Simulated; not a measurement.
# What other settings do to the phonons of SrO(001) slab, 2 layers, part 2 of 2

Which inputs matter for the phonons of SrO(001) slab, 2 layers, and which break the run?

DFT PBEsol, scalar-relativistic, plane waves, PAW; PAW set soft_1.

So far, highest frequency on the path or at a solved wavevector (cm⁻¹): step 3 (the dispersion) 475.

## 4. Test: a key typed from memory

The change under test: a key typed from memory. Against the base run the input also has no q mesh and a cap on SCF iterations.

This step: DFT PBEsol, scalar-relativistic, plane waves, PAW.

input.yaml

```yaml
crystal:
  lattice:
    - [2.499899403, 2.499899403, 0.0]
    - [-2.499899403, 2.499899403, 0.0]
    - [0.0, 0.0, 28.95997136]
  atoms:
    - { symbol: O, position: [0.5, 0.5, 0.2288211402] }
    - { symbol: O, position: [0.0, 0.0, 0.3091628172] }
    - { symbol: Sr, position: [0.0, 0.0, 0.2250476243] }
    - { symbol: Sr, position: [0.5, 0.5, 0.3129363331] }
  periodic: [true, true, false]
kpoints:
  mp_grid: { grid: [8, 8, 1] }
hamiltonian:
  xc: pbesol
  pseudopotentials: { kind: paw, paw: { folder: soft_1 }, xc_functional: pbe }
scf:
  occupations: { method: fixed }
  max_iter: 50
output:
  eigenvalues: true
phonons:
  method: dfpt
  qgrid: [2, 2, 2]
```

Launch:

```sh
$ dft run input.yaml --threads 8 --pin off --max-ram 16384MiB --backend cpu --events-out ev --progress --plain --runs-dir out
```

Numbers of over 12 decimals in the logs are rounded to 6 here.

The program printed:

```text
Error: YAML parse error: error: line 24 column 3: unknown field `qgrid`, expected one of method, supercell, amplitude, qpath, qmesh, interpolated_qmesh, qpoints, eigenvectors, temperatures, dr2_threshold, exx_dynamical_matrix_threshold, symmetry_images, mixed_precision, dielectric, raman, dynamical_quadrupoles, non_analytic_term, field_mesh, carrier_screening, isolated, response_accuracy, lo_to_directions, rigid_moti [...]
  --> <input>:24:3
   |
22 | phonons:
23 |   method: dfpt
24 |   qgrid: [2, 2, 2]
   |   ^ unknown field `qgrid`, expected one of method, supercell, amplitude, qpath, qmesh, interpolated_qmesh, qpoints, eigenvectors, temperatures, dr2_threshold, exx_dynamical_matrix_threshold, symmetry_images, mixed_precision, dielectric, raman, dynamical_quadrupoles, non_analytic_term, field_mesh, carrier_screening, isolated, response_accuracy, lo_to_directions, rigid_motions, displaced_sites, displacement_patterns, masses, electron_phonon_deformation_potentials, third_order, lattice_thermal_conductivity, electrical_resistivity, superconductivity, electron_phonon_force_constants, electron_occupations, carrier_mobility, self_consistent, thermal_expansion, commensurate_couplings
```

Wall time 0.04 s (8 threads of Intel Xeon at 2.70GHz, shared host); peak memory 0.028 GiB.

The program refused the input before any cycle.

The program's message: “Error: YAML parse error: error: line 24 column 3: unknown field `qgrid`, expected one of method, supercell, amplitude, qpath, qmesh, interpolated_qmesh, qpoints, eigenvectors, temperatures, dr2_thresh …”

A key was misspelt on purpose.

## 5. Test: SCF threshold 1e-07 eV

The change under test: SCF threshold 1e-07 eV. Left out, the threshold of a response run is 1e-10 eV or tighter, since second derivatives need a tighter ground state than energies do; the typed value is looser. Against the base run the input also has a 2×2×1 q mesh.

This step: DFT PBEsol, scalar-relativistic, plane waves, PAW; PAW set soft_1.

Changes to input.yaml since step 4:

```diff
@@ -18,3 +18,3 @@
   occupations: { method: fixed }
-  max_iter: 50
+  convergence: { dr2_threshold: 1.0e-07 }
 output:
@@ -23,2 +23,7 @@
   method: dfpt
-  qgrid: [2, 2, 2]
+  dielectric: false
+  qmesh: [2, 2, 1]
+  temperatures: { t_max: 1000, t_step: 50 }
+  qpath:
+    path: [[0.0, 0.0, 0.0], [0.0, 0.5, 0.0], [0.5, 0.5, 0.0], [0.0, 0.0, 0.0]]
+    npoints: 10
```

The program printed:

```text
[...]
Crystal: 4 atoms, lattice volume = 361.971 Å³
Basis set: ecut = 420 eV, 7013 PW (Γ), exchange–correlation on 48×48×400 points (8 copies of the dense FFT grid, shifted against one another)
Bands: 20, of which v1, the nominal top of the filled ones, is band 16 counted from 1 (15 counted from 0)
Symmetry: 16 space group operations
k-points: 15 of 64 (irreducible under 8 space group operations)
[...]
SCF iter   1: F=—  HF=-8118.024967 eV  |F-HF|=—  |Δ(HF+E_count)|=         —  Δρ=6.27e-2  dr2=2.17e1  ethr=3.10e-3  ⟨swp⟩=12.2  Hψ=2315  notcnv=0  defer=35
[...]
SCF iter  10: F=-8111.452102 eV  HF=-8111.452102 eV  |F-HF|=2.26e-8  |Δ(HF+E_count)|=   2.57e-7  Δρ=1.77e-6  dr2=2.68e-8  ethr=3.13e-10  ⟨swp⟩=26.9  Hψ=4980  notcnv=0
SCF 1 converged in 10 iterations: F = -8111.452102 eV  dr2 = 2.68e-8
[...]
SCF converged after 10 iterations
Free energy (F): -8111.452102 eV
[...]
Internal energy: -8111.452102 eV  (E = F + TS)
E sigma→0 (E₀):  -8111.452102 eV
Fermi energy:    -3.316331 eV
[...]
--- Band table (eV; the first three rows and the last of 15) ---
  k-point 0: bands = [... 12 lower, -3.4513, -3.4513, -3.3163, -3.3163, -1.1520 (-1.1521°), -0.6233 (-0.6254°), 0.2901, 0.3582]
  k-point 1: bands = [... 12 lower, -3.6905, -3.6905, -3.6274, -3.5222, -0.9394 (-0.9396°), -0.4573 (-0.4591°), 0.5565, 0.7043]
  k-point 2: bands = [... 12 lower, -4.2129, -4.0250, -4.0096, -3.9732, -0.3796 (-0.3798°), 0.0385 (0.0372°), 1.1256, 1.2466]
  k-point 14: bands = [... 12 lower, -3.7829, -3.7829, -3.3918, -3.3918, 0.9258, 0.9258, 2.9960, 2.9960]
  ° read free of the cell's end (the report's vacuum.weakly_bound_levels)
[...]
ASR residual: 8.274e-3 → 0.000e0 eV/Å²; symmetrization residual: 5.144e-7 eV/Å²
[...]
ASR residual per site (eV/Å²): 6.09e-4 5.75e-4 8.27e-3 8.27e-3
[...]
--- Phonons (arbitrary-q DFPT): 3 irreducible q on the 2×2×1 mesh ---
[...]
interpolated dispersion: 31 rows × 12 modes
[...]
```

The job ended after 1.8 min (8 threads; peak memory 1.4 GiB).

Numbers from this step:

```yaml
sum_rule_residual_before_enforcement: 0.008274 eV/Å²
lowest_frequency_on_the_path: -16.71 cm⁻¹
highest_frequency_on_the_path_or_at_a_solved_wavevector: 438.9 cm⁻¹
lowest_mode_on_the_q_mesh_acoustic_modes_at_gamma_apart: 105.1 cm⁻¹
```

Frequencies (cm⁻¹) solved at each irreducible wavevector; negative means imaginary. Frequencies by wavevector, by row:

```csv
q in reciprocal lattice units,star,mode 1,mode 2,mode 3,mode 4,mode 10,mode 11,mode 12
0 0 0,1,0,0,0,107.8,259.2,309.2,413
0 -0.5 0,2,108,108,110.8,110.8,303.4,438.9,438.9
-0.5 -0.5 0,1,105.1,105.1,148.5,148.5,280.3,316.2,316.2
```

Without the LO-TO term. Patterns of degenerate modes are one choice out of their space. The modes at Γ (shares of kinetic energy by element, %):

```csv
mode,frequency (cm⁻¹),symmetry,O %,Sr %
1,0.0,acoustic,15,85
2,0.0,acoustic,15,85
3,0.0,acoustic,15,85
4,107.8,Eg,8,92
5,107.8,Eg,8,92
6,176.7,A1g,2,98
7,249.7,Eu,85,15
8,249.7,Eu,85,15
9,259.2,Eg,92,8
10,259.2,Eg,92,8
11,309.2,A1g,98,2
12,413.0,A2u,85,15
```

With SCF threshold 1e-07 eV the modes at Γ move by less than 0.1 cm⁻¹.

## 6. What came out

```yaml
highest_optical_mode_at_the_zone_centre_no_lo_to_term_base: 413 cm⁻¹
lowest_optical_zone_centre_mode_base: 108 cm⁻¹
highest_optical_mode_at_the_zone_centre_no_lo_to_term_scf_threshold_1e_07_ev: 413 cm⁻¹
lowest_optical_zone_centre_mode_scf_threshold_1e_07_ev: 108 cm⁻¹
```

In words: With a key typed from memory the run was refused at the start: a misspelt key. With SCF threshold 1e-07 eV the modes at Γ move by less than 0.1 cm⁻¹. In a sheet or slab the interpolated bending branch near Γ is rough, since the rotational sum rule isn't imposed. The interpolation holds no dipole term, so the longitudinal optical branches lack the steep rise from Γ that a polar sheet shows. Dielectric tensors refer to the cell with its vacuum. The PAW files were made for PBE and serve the other functionals too. The starting cell was built on a prototype and not taken from a measurement. These are harmonic frequencies at zero temperature: anharmonic shifts, linewidths and thermal expansion are left out.

[Logs are printed without paths, hosts, clocks, repeated set-up lines and the standing remarks that a program may print on its own settings, such as how far it seeks lower states.]

[Hosts, paths, dates, database ids (printed as entryN), source tags and the programs' standing remarks are cut or masked in the printed files.]
